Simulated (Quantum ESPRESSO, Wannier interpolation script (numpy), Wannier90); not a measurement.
# 1T TiSe2 monolayer: spin Hall conductivity from Wannier functions, part 2 of 2

Aim: the intrinsic spin Hall conductivity of 1T TiSe2 monolayer and its change with filling.

Quantum ESPRESSO and Wannier90; PBE, plane waves, spinors with spin–orbit coupling; Wannier interpolation.

So far. Step 3 (Relaxation): Over 4 geometries the lattice constant goes from 3.528 to 3.525 Å and the thickness between the outer atoms from 3.12 to 3.11 Å; the total force ends at 0.0021 eV/Å. Step 4 (SCF on spinors): The run, held to time reversal, converged; its Fermi energy lies at 0.35 eV on this program's zero.

## 8. Wannier90

Level of this step: PBE plane-wave DFT on spinors with spin-orbit coupling, PseudoDojo norm-conserving fully relativistic potentials; Wannier functions (Wannier90).

The subspace is chosen for smoothness across the zone with the frozen states kept; with no localisation steps the functions are the projections of the trial orbitals on that subspace.

w.win

```
num_wann = 28
num_bands = 94
exclude_bands = 1-28
dis_win_max = 20.84
dis_froz_max = 3.35
dis_num_iter = 40
dis_conv_tol = 1e-7
dis_mix_ratio = 0.8
num_iter = 0
conv_tol = 1e-6
conv_window = 4
num_print_cycles = 50
guiding_centres = true
spinors = true
spn_formatted = true
write_u_matrices = true
begin projections
f=0.000000,-0.000000,0.500000:s;d
f=0.333333,0.666667,0.595790:s;p
f=0.666667,0.333333,0.404210:s;p
end projections
begin unit_cell_cart
ang
 3.52450554 0.00000000 0.00000000
 -1.76225277 3.05231134 0.00000000
 0.00000000 0.00000000 16.23000000
end unit_cell_cart
begin atoms_frac
Ti 0.00000000 -0.00000000 0.50000000
Se 0.33333333 0.66666667 0.59579000
Se 0.66666667 0.33333333 0.40421000
end atoms_frac
mp_grid = 5 5 1
begin kpoints
 0.0000000000 0.0000000000 0.0000000000
 0.0000000000 0.2000000000 0.0000000000
 0.0000000000 0.4000000000 0.0000000000
 ... (the rest of the uniform mesh)
end kpoints
```

Started as:

```console
$ OMP_NUM_THREADS=1 mpirun -n 4 wannier90.x w > wannier90.out
```

Output:

```text
[excerpt: banners, tables of k-points and intermediate centres left out]
                                    SYSTEM
                                    ------
                              Lattice Vectors (Ang)
                    a_1     3.524506   0.000000   0.000000
                    a_2    -1.762253   3.052311   0.000000
                    a_3     0.000000   0.000000  16.230000
                   Unit Cell Volume:     174.60053  (Ang^3)
                        Reciprocal-Space Vectors (Ang^-1)
                    b_1     1.782714   1.029250  -0.000000
                    b_2     0.000000   2.058501   0.000000
                    b_3     0.000000  -0.000000   0.387134
 *----------------------------------------------------------------------------*
 |   Site       Fractional Coordinate          Cartesian Coordinate (Ang)     |
 +----------------------------------------------------------------------------+
 | ti   1   0.00000   0.00000   0.50000   |    0.00000   0.00000   8.11500    |
 | se   1   0.33333   0.66667   0.59579   |   -0.00000   2.03487   9.66967    |
 | se   2   0.66667   0.33333   0.40421   |    1.76225   1.01744   6.56033    |
 *----------------------------------------------------------------------------*
                                ------------
                                K-POINT GRID
                                ------------
             Grid size =  5 x  5 x  1      Total points =   25
 *---------------------------------- MAIN ------------------------------------*
 |  Number of Wannier Functions               :                28             |
 |  Number of Objective Wannier Functions     :                28             |
[... cut ...]
 | Iter  Delta Spread     RMS Gradient      Spread (Ang^2)  |<-- CONV
 +--------------------------------------------------------------------+<-- CONV
 Initial State
      0     0.423E+02     0.0000000000       42.3208481858  <-- CONV
 Final State
  WF centre and spread    1  (  0.000000, -0.000000,  8.115000 )     2.64197562
  WF centre and spread    2  (  0.000000, -0.000000,  8.115000 )     2.64197562
  WF centre and spread    3  ( -0.000000,  0.000000,  8.115000 )     1.09045249
  WF centre and spread    4  ( -0.000000,  0.000000,  8.115000 )     1.09045249
  WF centre and spread    5  (  0.000000, -0.000000,  8.115000 )     1.01160549
  WF centre and spread    6  (  0.000000,  0.000000,  8.115000 )     1.01160549
  WF centre and spread    7  (  0.000000, -0.000000,  8.115000 )     1.01160393
  WF centre and spread    8  (  0.000000, -0.000000,  8.115000 )     1.01160393
  WF centre and spread    9  ( -0.000000, -0.000000,  8.115000 )     1.04405155
  WF centre and spread   10  (  0.000000,  0.000000,  8.115000 )     1.04405155
  WF centre and spread   11  (  0.000000,  0.000000,  8.115000 )     1.04405123
  WF centre and spread   12  (  0.000000, -0.000000,  8.115000 )     1.04405123
  WF centre and spread   13  ( -0.000016,  2.034884,  9.655058 )     1.11708613
  WF centre and spread   14  ( -0.000016,  2.034884,  9.655058 )     1.11708613
  WF centre and spread   15  ( -0.000000,  2.034874,  9.673419 )     1.87009272
  WF centre and spread   16  ( -0.000000,  2.034874,  9.673419 )     1.87009272
  WF centre and spread   17  (  0.000016,  2.028756,  9.637508 )     1.83557117
  WF centre and spread   18  (  0.000016,  2.028756,  9.637508 )     1.83557116
  WF centre and spread   19  ( -0.000000,  2.041216,  9.637507 )     1.83559191
  WF centre and spread   20  ( -0.000000,  2.041216,  9.637507 )     1.83559190
  WF centre and spread   21  (  1.762269,  1.017428,  6.574942 )     1.11708612
  WF centre and spread   22  (  1.762269,  1.017428,  6.574942 )     1.11708612
  WF centre and spread   23  (  1.762253,  1.017437,  6.556581 )     1.87009271
  WF centre and spread   24  (  1.762253,  1.017437,  6.556581 )     1.87009271
  WF centre and spread   25  (  1.762236,  1.023555,  6.592492 )     1.83557115
  WF centre and spread   26  (  1.762236,  1.023555,  6.592492 )     1.83557116
  WF centre and spread   27  (  1.762253,  1.011096,  6.592493 )     1.83559189
  WF centre and spread   28  (  1.762253,  1.011096,  6.592493 )     1.83559190
  Sum of centres and spreads ( 14.098022, 24.418491,227.220000 )    42.32084822
         Spreads (Ang^2)       Omega I      =    32.306870324
        ================       Omega D      =     0.061645535
                               Omega OD     =     9.952332326
    Final Spread (Ang^2)       Omega Total  =    42.320848186
 Writing checkpoint file w.chk... done
 *---------------------------------------------------------------------------*
 |                               PLOTTING                                    |
 *---------------------------------------------------------------------------*
 All done: wannier90 exiting
```

Numbers from this step:

* gauge-invariant spread: 32.31 Å²
* diagonal spread: 0.06165 Å²
* off-diagonal spread: 9.952 Å²
* total spread: 42.32 Å²

## 9. Check of the interpolation

Before any sum the model is held against the path.

w.win

```
(the same file with)
geninterp = true
```

Started as:

```console
$ OMP_NUM_THREADS=1 postw90.x w > geninterp.out
```

Output:

```text
[excerpt: banners, tables of k-points and intermediate centres left out]
                                    SYSTEM
                                    ------
                              Lattice Vectors (Ang)
                    a_1     3.524506   0.000000   0.000000
                    a_2    -1.762253   3.052311   0.000000
                    a_3     0.000000   0.000000  16.230000
                   Unit Cell Volume:     174.60053  (Ang^3)
                        Reciprocal-Space Vectors (Ang^-1)
                    b_1     1.782714   1.029250  -0.000000
                    b_2     0.000000   2.058501   0.000000
                    b_3     0.000000  -0.000000   0.387134
 *----------------------------------------------------------------------------*
 |   Site       Fractional Coordinate          Cartesian Coordinate (Ang)     |
 +----------------------------------------------------------------------------+
 | ti   1   0.00000   0.00000   0.50000   |    0.00000   0.00000   8.11500    |
 | se   1   0.33333   0.66667   0.59579   |   -0.00000   2.03487   9.66967    |
 | se   2   0.66667   0.33333   0.40421   |    1.76225   1.01744   6.56033    |
 *----------------------------------------------------------------------------*
 *-------------------------------- POSTW90 -----------------------------------*
 |  Number of Wannier Functions               :                28             |
 |  Number of electrons per state             :                 1             |
 |  Scissor shift applied to conduction bands :             0.000             |
 |  Number of valence bands                   :       not defined             |
 |  Fermi energy (eV)                         :             0.000             |
 |  Output verbosity (1=low, 5=high)          :                 1             |
[... cut ...]
 *----------------------------------------------------------------------------*
 *----------------------------------------------------------------------------*
 *------------------------Generic Band Interpolation--------------------------*
 |  Compute Properties at given k-points      :                 T             |
 |  Calculate band gradients                  :                 F             |
 |  Write data into a single file             :                 T             |
 *----------------------------------------------------------------------------*
 *---------------------------------- K-MESH ----------------------------------*
 +----------------------------------------------------------------------------+
 |                    Distance to Nearest-Neighbour Shells                    |
 |                    ------------------------------------                    |
 |          Shell             Distance (Ang^-1)          Multiplicity         |
 |          -----             -----------------          ------------         |
 +----------------------------------------------------------------------------+
 | The b-vectors are chosen automatically                                     |
 | The following shells are used:                       1,  2                 |
 +----------------------------------------------------------------------------+
 |                        Shell   # Nearest-Neighbours                        |
 |                        -----   --------------------                        |
 |                          1               2                                 |
 |                          2               6                                 |
 +----------------------------------------------------------------------------+
 | Completeness relation is fully satisfied [Eq. (B1), PRB 56, 12847 (1997)]  |
 +----------------------------------------------------------------------------+
 |                  b_k Vectors (Ang^-1) and Weights (Ang^2)                  |
 |                  ----------------------------------------                  |
 |            No.         b_k(x)      b_k(y)      b_k(z)        w_b           |
 |            ---        --------------------------------     --------        |
 +----------------------------------------------------------------------------+
 |                           b_k Directions (Ang^-1)                          |
 |                           -----------------------                          |
 |            No.           x           y           z                         |
 |            ---        --------------------------------                     |
 +----------------------------------------------------------------------------+
 Reading restart information from file w.chk :
 written on   at 00:06:18 ... done
 *---------------------------------------------------------------------------*
 |                      Generic Band Interpolation routines                  |
 *---------------------------------------------------------------------------*
 |                                All done.                                  |
 *---------------------------------------------------------------------------*
 *===========================================================================*
 *===========================================================================*
 All done: postw90 exiting
```

Wannier model against the run's bands. The electronic bands at the labelled points (eV, zero at the Fermi level; # counts the bands kept):

| point | #9 | #10 | #11 | #12 | #13 | #14 | #15 | #16 |
| --- | --- | --- | --- | --- | --- | --- | --- | --- |
| Γ | 0.40 | 0.40 | 0.52 | 0.52 | 0.52 | 0.52 | 0.71 | 0.71 |
| halfway | -1.08 | -1.08 | -0.77 | -0.77 | 0.33 | 0.33 | 1.49 | 1.49 |
| M | -1.85 | -1.85 | -0.96 | -0.96 | 0.01 | 0.01 | 1.42 | 1.42 |
| halfway | -2.18 | -2.18 | -1.87 | -1.87 | 0.75 | 0.75 | 1.49 | 1.49 |
| K | -2.23 | -2.23 | -2.20 | -2.20 | 1.20 | 1.20 | 1.46 | 1.46 |
| halfway | -1.78 | -1.78 | -0.98 | -0.98 | 0.73 | 0.73 | 1.25 | 1.25 |
| Γ | 0.40 | 0.40 | 0.52 | 0.52 | 0.52 | 0.52 | 0.71 | 0.71 |

The same for DFT:

| point | #9 | #10 | #11 | #12 | #13 | #14 | #15 | #16 |
| --- | --- | --- | --- | --- | --- | --- | --- | --- |
| Γ | 0.40 | 0.40 | 0.52 | 0.52 | 0.52 | 0.52 | 0.71 | 0.71 |
| M | -1.86 | -1.86 | -0.98 | -0.98 | 0.01 | 0.01 | 1.42 | 1.42 |
| K | -2.22 | -2.22 | -2.19 | -2.19 | 1.20 | 1.20 | 1.47 | 1.47 |
| Γ | 0.40 | 0.40 | 0.52 | 0.52 | 0.52 | 0.52 | 0.71 | 0.71 |

Read from the output:

- miss along the path near the Fermi energy, r.m.s.: 0.0105 eV
- miss along the path near the Fermi energy, largest: 0.0481 eV

## 10. Sums over the zone

Now the model is summed over the zone. Several meshes show the convergence; the finer ones use the symmetry of the state to skip equivalent points.

A script takes Wannier90's subspace and gauge as they are, with no iterations of its own, and reads the exact spin matrices. Pairs of states closer than 0.02 eV are damped in the spin and orbital sums (the key broadening serves the optics alone). Meshes are rounded to multiples of the Wannier mesh, and the results are averaged over the point group, which imposes its zeros and equalities. The cell holds 16.2 Å along the normal, vacuum included. Logs give S/cm of that cell; tables and results give the sheet's conductance, and components with a current or field along the normal have no meaning.

berry.in

```
seed = w
model = wannier90
reduce_mesh = true
fermi_energy = 0.35390
temperature = 100
threads = 4
electrons = 16
meshes = 55 55 1  115 115 1  170 170 1
outer_window = -13.45 20.84
frozen_window = -13.45 3.35
broadening = 0.2
```

Started as:

```console
$ python berry.py berry.in
```

Output:

```text
Wannier interpolation of Berry-phase quantities

 bands 94, functions 28, k-points 25 (5 5 1), neighbours 8
 states in the outer window: 82 to 92; frozen: 22 to 24
 subspace: Omega_I = 32.3069 A^2 [...]; least singular value of the projections 3.09e-01; [...]; share on the trial orbitals 0.9690
 total spread 42.3208 A^2
   n      centre (A)                     spread (A^2)
   1    0.0000    0.0000    8.1150     2.6420
   2    0.0000    0.0000    8.1150     2.6420
   3    0.0000    0.0000    8.1150     1.0905
   4    0.0000    0.0000    8.1150     1.0905
   5    0.0000    0.0000    8.1150     1.0116
   6    0.0000    0.0000    8.1150     1.0116
[...]
sums are averaged over 24 operations of the point group (12 with time reversal)
 Fermi level of the model for 16 electrons at 100 K: 0.4194 eV (+66 meV from the typed one)
 model ready after 1 s

 anomalous Hall conductivity at the Fermi level (S/cm)
   mesh            T = 0: yz          zx          xy    |  T: yz          zx          xy       seconds   points summed
   55   55    1          0.0         0.0         0.0  |         0.0         0.0         0.0       1.0      3025
  115  115    1          0.0         0.0         0.0  |         0.0         0.0         0.0       0.5      1400
  170  170    1          0.0         0.0         0.0  |         0.0         0.0         0.0       1.0      2850
 mesh 55 55 1: spin Hall z:xy x:yz y:zx      51.1       0.6       2.0; orbital    -231.0     -37.9    -430.8; Nernst   0.000   0.000   0.000
 mesh 115 115 1: spin Hall z:xy x:yz y:zx      48.9       0.6       2.0; orbital    -233.8     -37.9    -426.5; Nernst   0.000   0.000   0.000
 mesh 170 170 1: spin Hall z:xy x:yz y:zx      50.2       0.6       2.0; orbital    -232.9     -37.9    -429.3; Nernst   0.000   0.000   0.000
 largest part removed by the averaging on the shifted mesh 55 55 1 (noise of model and mesh): ahc 0, shc 0, ohc 2

 at the Fermi level, T = 100 K: states below 15.999, density of states 1.250 /eV a cell
[...]
plasma energies xx yy zz (eV):    1.756    1.756    0.000
[...]
spin Hall conductivity ((hbar/e) S/cm); rows current, columns field
   x         4.6        0.0        0.0
             0.0       -4.6        0.6
             0.0       -2.0        0.0
   y         0.0       -4.6       -0.6
            -4.6        0.0        0.0
             2.0        0.0        0.0
   z         0.0       50.2        0.0
           -50.2        0.0        0.0
             0.0        0.0        0.0
 orbital (atom-centred) Hall conductivity ((hbar/e) S/cm); rows current, columns field
   x      -218.0        0.0        0.0
             0.0      218.0      -37.9
             0.0      429.3        0.0
   y         0.0      218.0       37.9
           218.0        0.0        0.0
          -429.3        0.0        0.0
   z         0.0     -232.9        0.0
           232.9        0.0        0.0
             0.0        0.0        0.0
[...]
done after 4 s
```

It took 3.9 s on 4 threads; peak memory 0.19 GiB; 12 s of CPU time.

Counting electrons on the dense mesh moves the Fermi energy by +66 meV from the typed one; the mesh and smearing of the self-consistent run and the miss of the model all enter. All sums of the script use the moved value.

The model follows the run's bands within 1.5 eV of the Fermi energy to 10 meV r.m.s. and 48 meV at worst, inside the 50 and 400 meV that were set as limits.

On the meshes from coarse to fine the spin Hall component z:xy at 100 K reads 0.214, 0.205 and 0.210 (hbar/e) e²/h. The last step changes it by about 3 %, so at the Fermi energy the sum has settled for this model.

T = 100 K, mesh [170, 170, 1]. Table of spin Hall conductivity, z:xy by shift of the Fermi energy, zero at the neutral filling:

shift of the Fermi energy (eV), spin Hall conductivity, z:xy ((hbar/e) e²/h) and a bar from the least value:
```
    -1.50     -0.481 #######
    -1.40     -0.341 ##########
    -1.30     -0.114 #############
    -1.20      0.168 ##################
    -1.10      0.459 ######################
    -1.00      0.421 ######################
    -0.90      0.121 #################
    -0.80      0.137 #################
    -0.65      0.208 ##################
    -0.55      0.234 ###################
    -0.45      0.248 ###################
    -0.35      0.262 ###################
    -0.25      0.270 ###################
    -0.15      0.265 ###################
    -0.05      0.239 ###################
     0.00      0.210 ##################
     0.05      0.164 ##################
     0.15      0.026 ###############
     0.25     -0.217 ############
     0.35     -0.657 #####
     0.45     -0.941 
     0.55     -0.474 #######
     0.65      0.933 ##############################
     0.80     -0.061 ##############
     0.90     -0.084 ##############
     1.00     -0.095 ##############
     1.10     -0.058 ##############
     1.20      0.000 ###############
     1.30      0.069 ################
     1.40      0.036 ################
     1.50     -0.786 ##
```

## 11. Size in conductance quanta

The log gives 50.2 (ħ/e) × S/cm for a cell 16.23 Å high. A sheet's conductance is that value times the height: 50.2 S/cm × 16.23×10⁻⁸ cm = 0.815×10⁻⁵ S. One quantum is e²/h = 3.874×10⁻⁵ S, so the sheet carries 0.210 (ħ/e) × e²/h, whatever the vacuum.

## 12. Summary of results

```
spin Hall conductivity z:xy (spin:current,field) at 100 K : 0.21 (hbar/e) e²/h
Wannier functions                                         : 28, miss along the path 10 meV r.m.s. near the Fermi energy
```

What this shows: The spin Hall conductivity z:xy is 0.21 (hbar/e) e²/h. Within ±1.0 eV this spin Hall component is largest in size, about -0.94, with the Fermi energy shifted by 0.45 eV, and it changes sign in that range; away from zero shift the mesh wasn't checked. Only the intrinsic part is computed; wherever there are carriers, scattering adds side-jump and skew parts of either sign.

[Logs and program files are shortened in this print: banners, set-up blocks, solver, clock and traceback lines can be left out without a mark of their own.]

[Logs are printed without paths, hosts, clocks, repeated set-up lines and the standing remarks that a program may print on its own settings, such as how far it seeks lower states.]

[Hosts, paths, dates, database ids (printed as entryN), source tags and the programs' standing remarks are cut or masked in the printed files.]

[Where a cell is said to come from a database of computed structures, the database is the Materials Project.]

[Lattice constants of own cells that a recipe calls measured were typed without a cited source.]

[This study's Quantum ESPRESSO runs used version 7.5.]
